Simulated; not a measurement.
# What other settings do to the phonons of NaH (model cell, started as NiAs type)

Aim: a phonon run on NaH (model cell, started as NiAs type) at the usual settings, then tests of other inputs against it.

Program: an electronic-structure code. Level of theory: DFT PBE, scalar-relativistic, plane waves, PAW; PAW set soft_1. Results are calculated unless marked as measured.

The structure was built from a prototype and need not be the compound's stable phase.

### 1. The starting structure

Symmetry: P6_3/mmc, No. 194, hexagonal system. The conventional cell has a = 3.345 Å, b = 3.345 Å, c = 5.886 Å, α = 90.00°, β = 90.00°, γ = 120.00°. Na has 6 H at 2.43 Å nearest. Nearest to H lie 6 Na at 2.43 Å. Farther neighbours are not listed.

Coordinates:

```cif
data_structure
_symmetry_space_group_name_H-M 'P 1'
_symmetry_Int_Tables_number 1
_cell_length_a 3.3445
_cell_length_b 3.3445
_cell_length_c 5.8861
_cell_angle_alpha 90.000
_cell_angle_beta 90.000
_cell_angle_gamma 120.000
_cell_volume 57.02
loop_
_atom_site_label
_atom_site_type_symbol
_atom_site_fract_x
_atom_site_fract_y
_atom_site_fract_z
_atom_site_occupancy
Na1 Na 0.00000 0.00000 0.00000 1
Na2 Na 0.00000 0.00000 0.50000 1
H3 H 0.33333 0.66667 0.25000 1
H4 H 0.66667 0.33333 0.75000 1
```

### 2. Modes at Γ

The cell comes from relaxations at this level that are not shown. The zone centre comes first: it holds the modes that light can see, as far as symmetry allows. The response to a homogeneous field gives the Born charges and the dielectric tensor, and its change with displacement the Raman tensors.

File input.yaml:

```yaml
crystal:
  lattice:
    - [3.3445362967, 0.0, 0.0]
    - [-1.6722681483, 2.8964533968, 0.0]
    - [0.0, 0.0, 5.886107878]
  atoms:
    - { symbol: Na, position: [0.0, 0.0, 0.0] }
    - { symbol: Na, position: [0.0, 0.0, 0.5] }
    - { symbol: H, position: [0.3333333333, 0.6666666667, 0.25] }
    - { symbol: H, position: [0.6666666667, 0.3333333333, 0.75] }
kpoints:
  mp_grid: { grid: [9, 9, 4] }
hamiltonian:
  xc: pbe
  pseudopotentials: { kind: paw, paw: { folder: soft_1 } }
scf:
  occupations: { method: fixed }
output:
  eigenvalues: true
phonons:
  method: dfpt
  dielectric: true
  rigid_motions: translations
  raman: true
```

Launch:

```bash
> dft run input.yaml --threads 4 --pin off --max-ram 10240MiB --backend cpu --events-out ev --progress --plain --runs-dir out
```

Numbers of over 12 decimals in the logs are rounded to 6 here.

Output:

```text
Engine: dft, aarch64-unknown-linux-gnu
Pseudopotentials: kind: paw
Pseudopotential: Na, paw, valence charge 9, recommended cutoff 420 eV (normal), soft_1/Na.paw
Pseudopotential: H, paw, valence charge 1, recommended cutoff 420 eV (normal), soft_1/H.paw
Functional definition: PBE
  parameter kappa = 0.804
  parameter beta = 0.066725
  exchange = pbe_x(kappa = kappa, mu = beta*pi^2/3)
  correlation = pbe_c(beta = beta)
Crystal: 4 atoms, lattice volume = 57.020 Å³
Basis set: ecut = 420 eV, 1135 PW (Γ), exchange–correlation on 48×48×80 points (8 copies of the dense FFT grid, shifted against one another)
Bands: 14, of which v1, the nominal top of the filled ones, is band 10 counted from 1 (9 counted from 0)
Symmetry: 24 space group operations
k-points: 95 of 324 (irreducible under 2 space group operations, time reversal used)
Non-local potential: Na, projectors of the file, l = 0: 3, l = 1: 2, l = 2: 1
Non-local potential: H, projectors of the file, l = 0: 2, l = 1: 1
PAW form: soft (Blöchl's): semilocal exchange-correlation on the pseudo side does not see the compensation charge
PAW one-centre angular grid: Na, 110 points (default); XC on 64 Gauss nodes
PAW one-centre angular grid: H, 110 points (default); XC on 64 Gauss nodes
Initial density: superposition of atomic densities (chi_scale 0.1, normalization cell, long waves kept (reshape's long-wave potential 0.00 eV rms))
Initial wavefunctions: pseudopotential atomic-orbital guess
Functional: x = pbe(κ = 0.804, μ = 0.219515), c = pbe(β = 0.066725)
SCF iter   1: F=—  HF=-3005.773017 eV  |F-HF|=—  |Δ(HF+E_count)|=         —  Δρ=5.21e-2  dr2=1.80e0  ethr=3.10e-3  ⟨swp⟩=4.0  Hψ=5468  notcnv=0  defer=139
preconditioner: auto → none  [insulator: Δε(μ)=4.365 eV  Ē_g=8.923 eV  n_scr=10 (ndim 8)  ℏωp=9.8 eV  f_vac=0.000  ε∞_Penn≈2.2]
SCF iter   2: F=—  HF=-3005.198067 eV  |F-HF|=—  |Δ(HF+E_count)|=   5.75e-1  Δρ=1.17e-2  dr2=1.09e-1  ethr=3.10e-3  ⟨swp⟩=2.0  Hψ=2519  notcnv=0  defer=147
SCF iter   3: F=—  HF=-3005.183041 eV  |F-HF|=—  |Δ(HF+E_count)|=   1.50e-2  Δρ=2.79e-3  dr2=2.17e-3  ethr=5.46e-4  ⟨swp⟩=2.0  Hψ=1710  notcnv=0  defer=189
SCF iter   4: F=—  HF=-3005.186034 eV  |F-HF|=—  |Δ(HF+E_count)|=   2.99e-3  Δρ=7.19e-4  dr2=1.47e-4  ethr=1.08e-5  ⟨swp⟩=2.5  Hψ=1761  notcnv=0  defer=189
SCF iter   5: F=—  HF=-3005.186255 eV  |F-HF|=—  |Δ(HF+E_count)|=   2.21e-4  Δρ=3.51e-5  dr2=7.17e-7  ethr=7.33e-7  ⟨swp⟩=3.0  Hψ=2471  notcnv=0  defer=189
SCF iter   6: F=—  HF=-3005.186256 eV  |F-HF|=—  |Δ(HF+E_count)|=   1.04e-6  Δρ=5.60e-6  dr2=6.81e-9  ethr=3.58e-9  ⟨swp⟩=3.0  Hψ=2280  notcnv=0  defer=29
SCF iter   7: F=-3005.186256 eV  HF=-3005.186256 eV  |F-HF|=9.46e-11  |Δ(HF+E_count)|=   5.45e-9  Δρ=3.74e-7  dr2=4.33e-11  ethr=1.00e-12  ⟨swp⟩=7.7  Hψ=8770  notcnv=0
SCF 1 converged in 7 iterations: F = -3005.186256 eV  dr2 = 4.33e-11
  greatest PAW one-centre occupation: 0.999 electrons in one spin orbital (limit 2), on the Na atom at site 1 (counted from 0), in its partial waves of l = 0
NSCF: frozen V_eff on 4 k-points
DFPT response loops at Γ: preconditioner auto → Resta (q_TF=auto, 2.291 Å⁻¹)  ε∞=4.2 (no band partly filled); β = 1.00, the filter's whole step (`scf.mixing.beta` (0.50) is not read by the response loops at its default; to damp them type it under 1.00, their step now; it binds the ground state too); Broyden in place of MSR1
── the response to a field inside a basis, on 14×14×8 k-points: an SCF that follows is theirs, and a resumed run solves both again ──
Bands: 11, of which v1, the nominal top of the filled ones, is band 10 counted from 1 (9 counted from 0)
k-points: 224 of 1568 (irreducible under 8 space group operations)
Initial density: handed on by an earlier stage of this run
Initial wavefunctions: pseudopotential atomic-orbital guess (no wavefunctions were taken with the density)
Eigensolver: Dense (224 Hₖ)
SCF iter   1: F=—  HF=-3005.185055 eV  |F-HF|=—  |Δ(HF+E_count)|=         —  Δρ=1.80e-4  dr2=3.27e-6  ethr=1.00e-1
preconditioner: auto → none  [insulator: Δε(μ)=3.435 eV  Ē_g=6.095 eV  n_scr=10 (ndim 8)  ℏωp=9.8 eV  f_vac=0.000  ε∞_Penn≈3.6]
SCF iter   2: F=—  HF=-3005.185060 eV  |F-HF|=—  |Δ(HF+E_count)|=   5.12e-6  Δρ=8.83e-5  dr2=7.91e-7  ethr=1.63e-8
SCF iter   3: F=—  HF=-3005.185062 eV  |F-HF|=—  |Δ(HF+E_count)|=   1.95e-6  Δρ=9.83e-6  dr2=1.38e-8  ethr=3.95e-9
SCF iter   4: F=-3005.185062 eV  HF=-3005.185062 eV  |F-HF|=7.59e-11  |Δ(HF+E_count)|=   4.92e-9  Δρ=6.26e-7  dr2=7.25e-11  ethr=6.90e-11
SCF 1 converged in 4 iterations: F = -3005.185062 eV  dr2 = 7.25e-11
DFPT response loops at Γ: mixed as the last ones told, above
DFPT response loops at Γ: mixed as the last ones told, above
SCF converged after 7 iterations
Free energy (F): -3005.186256 eV
Harris-Foulkes:  -3005.186256 eV  (|F-HF|=9.46e-11)
Internal energy: -3005.186256 eV  (E = F + TS)
E sigma→0 (E₀):  -3005.186256 eV
Fermi energy:    0.683231 eV
--- Per-component energies (eV) ---
  E_band       = -459.658527
  E_kinetic    = 252.871622
  E_local      = -2991.992762  (includes V_loc(G=0)·N_el)
  E_nonlocal   = 557.784001
  E_hartree    = 1019.346926
  E_xc         = -92.119931
  E_vxc        = -118.507938  (∫ρ·V_xc dr)
  E_paw        = -587.600512  (= ΣΔE_a)
  E_vpaw       = -198.505572  (= ΣTr[D̂ρ^β])
  E_aug_tail   = -0.001676  (compensation charges beyond the density's cutoff)
  E_ewald      = -1163.473924
  E_smearing   = -0.000000  (= −TS)
  E_closure    = 0.000000  (closes the sum)
  Σ components = -3005.186256   (vs F -3005.186256, Δ=0.00e0)
--- Band table (eV; the first three rows and the last of 95) ---
  k-point 0: bands = [... 6 lower, -21.5604, -21.5420, -2.8702, -0.4517, 4.0526, 10.9147, 11.9854, 14.4192]
  k-point 1: bands = [... 6 lower, -21.5630, -21.5630, -2.6321, -1.0198, 5.0454, 9.6497, 12.1383, 13.2247]
  k-point 2: bands = [... 6 lower, -21.5693, -21.5693, -1.9570, -1.9570, 7.2121, 7.2121, 12.5553, 12.5553]
  k-point 94: bands = [... 6 lower, -21.5971, -21.5971, -0.1626, -0.1626, 6.2098, 6.2098, 9.1124, 9.1124]
--- Phonons (Γ-DFPT): 4 representative perturbations + reference, on 95 of 324 k-points (Σ response iterations 14) ---
  k mesh reduced under 2 symmetry operations, with k and −k counted as one. Each operation leaves every solved perturbation unchanged. A smaller set is not considered because the run solves the response to a homogeneous field
  ASR residual: 2.299e-4 → 0.000e0 eV/Å²; symmetrization residual: 1.066e-6 eV/Å²
  ASR residual per site (eV/Å²): 1.19e-5 1.19e-5 2.30e-4 2.30e-4
  Γ frequencies (cm⁻¹): 0.00 0.00 0.00 66.62 66.62 265.65 473.00 473.00 498.16 528.00 528.00 883.72
  ε∞ (high-frequency dielectric tensor):
        3.107712     0.000000    -0.000000
        0.000000     3.107712     0.000000
       -0.000000     0.000000     3.134930
  ε⁰ (static dielectric tensor: ions relaxed, cell fixed):
       10.607385    -0.000000     0.000000
       -0.000000    10.607385     0.000000
        0.000000     0.000000    10.078831
  ε⁰ − ε∞ (ionic part):
        7.499673    -0.000000     0.000000
       -0.000000     7.499673     0.000000
        0.000000     0.000000     6.943901
  softest optical mode at Γ: 66.62 cm⁻¹; the repairs (sum rule, projections) moved no ω² at Γ by more than (8.09 cm⁻¹)²
  Born effective charges Z* (e; rows j = field, columns β = displacement):
    site 0:
         0.96892   -0.00000   -0.00000
        -0.00000    0.96892    0.00000
        -0.00000    0.00000    0.98192
    site 1:
         0.96892   -0.00000    0.00000
        -0.00000    0.96892   -0.00000
         0.00000    0.00000    0.98192
    site 2:
        -0.96892    0.00000    0.00000
         0.00000   -0.96892   -0.00000
        -0.00000   -0.00000   -0.98192
    site 3:
        -0.96892    0.00000    0.00000
         0.00000   -0.96892   -0.00000
        -0.00000   -0.00000   -0.98192
  Z* charge neutrality: 2.620e-4 e pre-enforcement
  solved inside a basis spanned on kpoints, on 14×14×8 k-points: ε∞ is read to err by 6.9e-3, Z* by 9.6e-3 e (field_mesh: kpoints solves on kpoints); Z* is corrected for what the basis lacks
  Raman tensors (in the event stream and the table raman_tensors.tsv): an entry may err by 6.0e-4 Å², one of the second-order susceptibility by 1.5e-20 pm/V (basis, points and sum rule); their sum over the sites missed zero by 3.331e-16 Å² ahead of its enforcement
  optical modes at Γ without the LO–TO term, one row a degenerate level:
      ω (cm⁻¹)  modes    IR ((D/Å)²/amu)  static Raman (Å⁴/amu)  depolarisation
         66.62      2             0.0000                 0.0000               —
        265.65      1             0.0000                 0.0000               —
        473.00      2            89.7164                 0.0000               —
        498.16      1            46.0700                 0.0000               —
        528.00      2             0.0000                26.6718           0.750
        883.72      1             0.0000                 0.0000               —
  optical modes at Γ + LO–TO along q̂ = [1.0000, 0.0000, 0.0000]:
      ω (cm⁻¹)  modes    IR ((D/Å)²/amu)  static Raman (Å⁴/amu)  depolarisation
         66.62      2             0.0000                 0.0000               —
        265.65      1             0.0000                 0.0000               —
        473.00      1            44.8582                 0.0000               —
        498.16      1            46.0700                 0.0000               —
        528.00      2             0.0000                26.6718           0.750
        873.87      1            44.8582                 0.0000               —
        883.72      1             0.0000                 0.0000               —
  optical modes at Γ + LO–TO along q̂ = [0.0000, 1.0000, 0.0000]:
      ω (cm⁻¹)  modes    IR ((D/Å)²/amu)  static Raman (Å⁴/amu)  depolarisation
         66.62      2             0.0000                 0.0000               —
        265.65      1             0.0000                 0.0000               —
        473.00      1            44.8582                 0.0000               —
        498.16      1            46.0700                 0.0000               —
        528.00      2             0.0000                26.6718           0.750
        873.87      1            44.8582                 0.0000               —
        883.72      1             0.0000                 0.0000               —
  optical modes at Γ + LO–TO along q̂ = [0.0000, 0.0000, 1.0000]:
      ω (cm⁻¹)  modes    IR ((D/Å)²/amu)  static Raman (Å⁴/amu)  depolarisation
         66.62      2             0.0000                 0.0000               —
        265.65      1             0.0000                 0.0000               —
        473.00      2            89.7164                 0.0000               —
        528.00      2             0.0000                26.6718           0.750
        883.72      1             0.0000                 0.0000               —
        893.23      1            46.0700                 0.0000               —
```

The job ended after 3.1 min (4 threads of Arm Neoverse V1, shared host; peak memory 1.5 GiB; 12 min of CPU time).

Numbers from this step:

| Quantity | Value |
| --- | --- |
| gap on the k-mesh | 3.369 eV |
| volume per atom | 14.26 Å³ |
| sum-rule residual before enforcement | 2.30e-4 eV/Å² |
| miss of the charge sum rule | 2.62e-4 e |
| estimated error of the dielectric tensor | 0.006884 |
| estimated error of the Born charges | 0.009625 e |
| point group | 6/mmm |
| highest optical mode at the zone centre (no LO-TO term) | 883.7 cm⁻¹ |
| lowest optical zone-centre mode | 66.62 cm⁻¹ |
| mean high-frequency dielectric constant | 3.117 |
| largest Born charge (third of the trace) | 0.9732 e |
| mean static dielectric constant | 10.43 |
| top of the zone-centre spectrum with the field | 893.2 cm⁻¹ |

Without the LO-TO term. Patterns of degenerate modes are one choice out of their space. The modes at Γ (shares of kinetic energy by element, %):

```csv
mode,frequency (cm⁻¹),symmetry,Na %,H %
1,0.0,acoustic,96,4
2,0.0,acoustic,96,4
3,0.0,acoustic,96,4
4,66.6,E2u,100,0
5,66.6,E2u,100,0
6,265.6,B2u,100,0
7,473.0,E1u,4,96
8,473.0,E1u,4,96
9,498.2,A2u,4,96
10,528.0,E2g,0,100
11,528.0,E2g,0,100
12,883.7,B1g,0,100
```

Displacements in mode 4 (66.6 cm⁻¹), the largest set to 1:
```
Na1  0.00 -1.00  0.00
Na2  0.00  1.00  0.00
H3   0.00  0.00  0.00
H4   0.00  0.00  0.00
```

Displacements in mode 6 (265.6 cm⁻¹), the largest set to 1:
```
Na1  0.00  0.00  1.00
Na2  0.00  0.00 -1.00
H3   0.00  0.00  0.00
H4   0.00  0.00  0.00
```

Before it was imposed, the acoustic sum rule was missed by 2.3e-4 eV/Å² and the charge sum rule by 2.6e-4 e. Small misses are needed for a sound result but don't prove that mesh and cutoff are converged. The lowest optical mode is real, 66.6 cm⁻¹.

### 3. Response at finite wavevector

Stability and thermal properties need the whole zone. Linear response on a 3×3×2 q mesh gives force constants as far as a supercell of that size would, and the tensors from the zone-centre run are typed in so that the long-range dipole term is interpolated apart.

input.yaml, the sections that differ from step 2:

```yaml
phonons:
  method: dfpt
  qmesh: [3, 3, 2]
  temperatures: { t_max: 1000, t_step: 50 }
  qpath:
    path:
      - [[0.0, 0.0, 0.0], [0.5, 0.0, 0.0], [0.33333333, 0.33333333, 0.0], [0.0, 0.0, 0.0], [0.0, 0.0, 0.5], [0.5, 0.0, 0.5], [0.33333333, 0.33333333, 0.5], [0.0, 0.0, 0.5]]
      - [[0.5, 0.0, 0.5], [0.5, 0.0, 0.0]]
      - [[0.33333333, 0.33333333, 0.5], [0.33333333, 0.33333333, 0.0]]
    npoints: 10
  non_analytic_term:
    high_frequency_dielectric_tensor: [[3.1077, 0.0, 0.0], [0.0, 3.1077, 0.0], [0.0, 0.0, 3.1349]]
    born_effective_charges:
      - { species: Na, tensor: [[0.9689, 0.0, 0.0], [0.0, 0.9689, 0.0], [0.0, 0.0, 0.9819]] }
      - { species: Na, tensor: [[0.9689, 0.0, 0.0], [0.0, 0.9689, 0.0], [0.0, 0.0, 0.9819]] }
      - { species: H, tensor: [[-0.9689, 0.0, 0.0], [0.0, -0.9689, 0.0], [0.0, 0.0, -0.9819]] }
      - { species: H, tensor: [[-0.9689, 0.0, 0.0], [0.0, -0.9689, 0.0], [0.0, 0.0, -0.9819]] }
    source: "zone-centre run at this cell"
# crystal, kpoints, hamiltonian, scf, output: as in step 2
```

Output:

```text
Warning: phonons: the dynamical matrix that this run interpolates holds no multipole term above the dipole-dipole one, and a site of this crystal is no centre of inversion, so its interpolated transverse optical and acoustic branches and sound speeds can stay off near Gamma, and the density of states and the thermodynamics with them. What a run solves at a wave vector of phonons.qpoints, Gamma apart, where the deck admits one, is free of this, and under fd what a larger phonons.supercell samples
[...]
Crystal: 4 atoms, lattice volume = 57.020 Å³
Basis set: ecut = 420 eV, 1135 PW (Γ), exchange–correlation on 48×48×80 points (8 copies of the dense FFT grid, shifted against one another)
Bands: 14, of which v1, the nominal top of the filled ones, is band 10 counted from 1 (9 counted from 0)
Symmetry: 24 space group operations
k-points: 36 of 324
[...]
SCF iter   1: F=—  HF=-3005.773010 eV  |F-HF|=—  |Δ(HF+E_count)|=         —  Δρ=5.21e-2  dr2=1.80e0  ethr=3.10e-3  ⟨swp⟩=4.0  Hψ=2082  notcnv=0  defer=55
[...]
SCF iter   8: F=-3005.186256 eV  HF=-3005.186256 eV  |F-HF|=4.55e-13  |Δ(HF+E_count)|=  1.09e-10  Δρ=1.90e-8  dr2=1.12e-13  ethr=1.00e-12  ⟨swp⟩=8.5  Hψ=2624  notcnv=0
SCF 1 converged in 8 iterations: F = -3005.186256 eV  dr2 = 1.12e-13
[...]
NSCF: frozen V_eff on 36 k-points
[...]
DFPT response loops at q = (0, 0, 0) (fractional): preconditioner auto → Resta (q_TF=auto, 2.291 Å⁻¹)  ε∞=4.2 (no band partly filled); β = 1.00, the filter's whole step (`scf.mixing.beta` (0.50) is not read by the response loops at its default; to damp them type it under 1.00, their step now; it binds the ground state too); Broyden in place of MSR1
[...]
SCF converged after 8 iterations
Free energy (F): -3005.186256 eV
[...]
Internal energy: -3005.186256 eV  (E = F + TS)
E sigma→0 (E₀):  -3005.186256 eV
Fermi energy:    0.683234 eV
[...]
--- Band table (eV; the first three rows and the last of 36) ---
  k-point 0: bands = [... 6 lower, -21.5604, -21.5420, -2.8702, -0.4517, 4.0526, 10.9147, 11.9854, 14.4192]
  k-point 1: bands = [... 6 lower, -21.5630, -21.5630, -2.6321, -1.0198, 5.0454, 9.6497, 12.1383, 13.2247]
  k-point 2: bands = [... 6 lower, -21.5693, -21.5693, -1.9570, -1.9570, 7.2121, 7.2121, 12.5553, 12.5553]
  k-point 35: bands = [... 6 lower, -21.6170, -21.6170, 0.5826, 0.5826, 5.8750, 5.8750, 7.2335, 7.2335]
--- Phonons (Γ-DFPT): 4 representative perturbations + reference (Σ response iterations 13) ---
  ASR residual: 1.570e-5 → 0.000e0 eV/Å²; symmetrization residual: 1.058e-7 eV/Å²
  ASR residual per site (eV/Å²): 4.85e-6 4.85e-6 1.57e-5 1.57e-5
[...]
--- Phonons (arbitrary-q DFPT): 6 irreducible q on the 3×3×2 mesh ---
  q = [0.0000, 0.0000, 0.0000] (star 1, of the zone-centre solve; hermiticity 6.18e-8, symmetrization 3.69e-11): -0.00 -0.00 0.00 66.62 66.62 265.65 473.00 473.00 498.16 528.00 528.00 883.72
  q = [0.0000, 0.0000, -0.5000] (star 1, 4 solved perturbations in 249 linear systems a pass and spin channel, the states on 95 of 324 k-point pairs; hermiticity 6.03e-8, symmetrization 4.70e-7): 52.55 52.55 52.55 52.55 187.93 187.93 500.81 500.81 500.81 500.81 889.35 889.35
[...]
sum rule: each row above includes the acoustic sum rule's correction from the zone centre's row sums; it moved no ω² by more than (2.06 cm⁻¹)²
  mesh force constants: q→R imaginary residual 0.00e0; ASR residual 1.570e-5 → 0.000e0 eV/Å²; symmetrization residual 1.998e-15 eV/Å²
  interpolated dispersion: 94 rows × 12 modes
  density of states and harmonic sums: on the 21×21×12 q-mesh, interpolated from the force constants of a 3×3×2 supercell (with the dipole–dipole term of supplied tensors)
  largest difference from the sums on the solved wave vectors: F 2.54e-2 eV, S 4.01e-5 and C_V 1.39e-5 eV/K
  zero-point energy: 0.308353 eV/cell   skipped modes (ω ≤ 0): 3   left out of the sums: 4.72e-5 of the cell's modes: C_V's classical limit lies that fraction below 3 k_B per atom; for a crystal, a wire or a layer, F and S can be off by more, and a phonons.interpolated_qmesh denser along its periods is the remedy for the sampling
```

It took 51 s on 4 threads; peak memory 0.65 GiB.

This step gave:

| Property | Result |
| --- | --- |
| sum-rule residual before enforcement | 1.57e-5 eV/Å² |
| lowest frequency on the path | 0 cm⁻¹ |
| highest frequency on the path or at a solved wavevector | 893.2 cm⁻¹ |
| mean frequency | 414.5 cm⁻¹ |
| Debye temperature (second moment) | 935 K |
| logarithmic mean frequency | 301.6 cm⁻¹ |
| lowest mode on the q mesh (acoustic modes at Γ apart) | 52.55 cm⁻¹ |
| zero-point energy per atom | 77.09 meV |
| heat capacity at 300 K | 17.48 J/(mol atoms K) |
| vibrational entropy at 300 K | 20.46 J/(mol atoms K) |
| edges of the widest gap between branches, on path and mesh | 265.6, 473 cm⁻¹ |

Frequencies (cm⁻¹) solved at each irreducible wavevector; negative means imaginary. Frequencies by wavevector, by row:

```csv
q in reciprocal lattice units,star,mode 1,mode 2,mode 3,mode 4,mode 10,mode 11,mode 12
0 0 0,1,0,0,0,66.6,528,528,883.7
0 0 -0.5,1,52.5,52.5,52.5,52.5,500.8,889.4,889.4
0 0.3333 0,6,71.7,93.7,104.4,156.4,762.1,769.3,868.1
0 0.3333 -0.5,6,99.1,99.1,164.1,164.1,632.3,847.6,847.6
0.3333 0.3333 0,2,84.8,151.3,151.3,181.8,751.1,751.1,797.9
0.3333 0.3333 -0.5,2,161.8,161.8,164.4,164.4,751.6,782,782
```

Symmetry leaves 6 wavevectors to solve. The lowest mode among them, the acoustic zeros apart, lies at q = (0, 0, -0.5) and is real, 52.5 cm⁻¹.

(Continued in part 2 of 2.)

[Logs are printed without paths, hosts, clocks, repeated set-up lines and the standing remarks that a program may print on its own settings, such as how far it seeks lower states.]

[Hosts, paths, dates, database ids (printed as entryN), source tags and the programs' standing remarks are cut or masked in the printed files.]
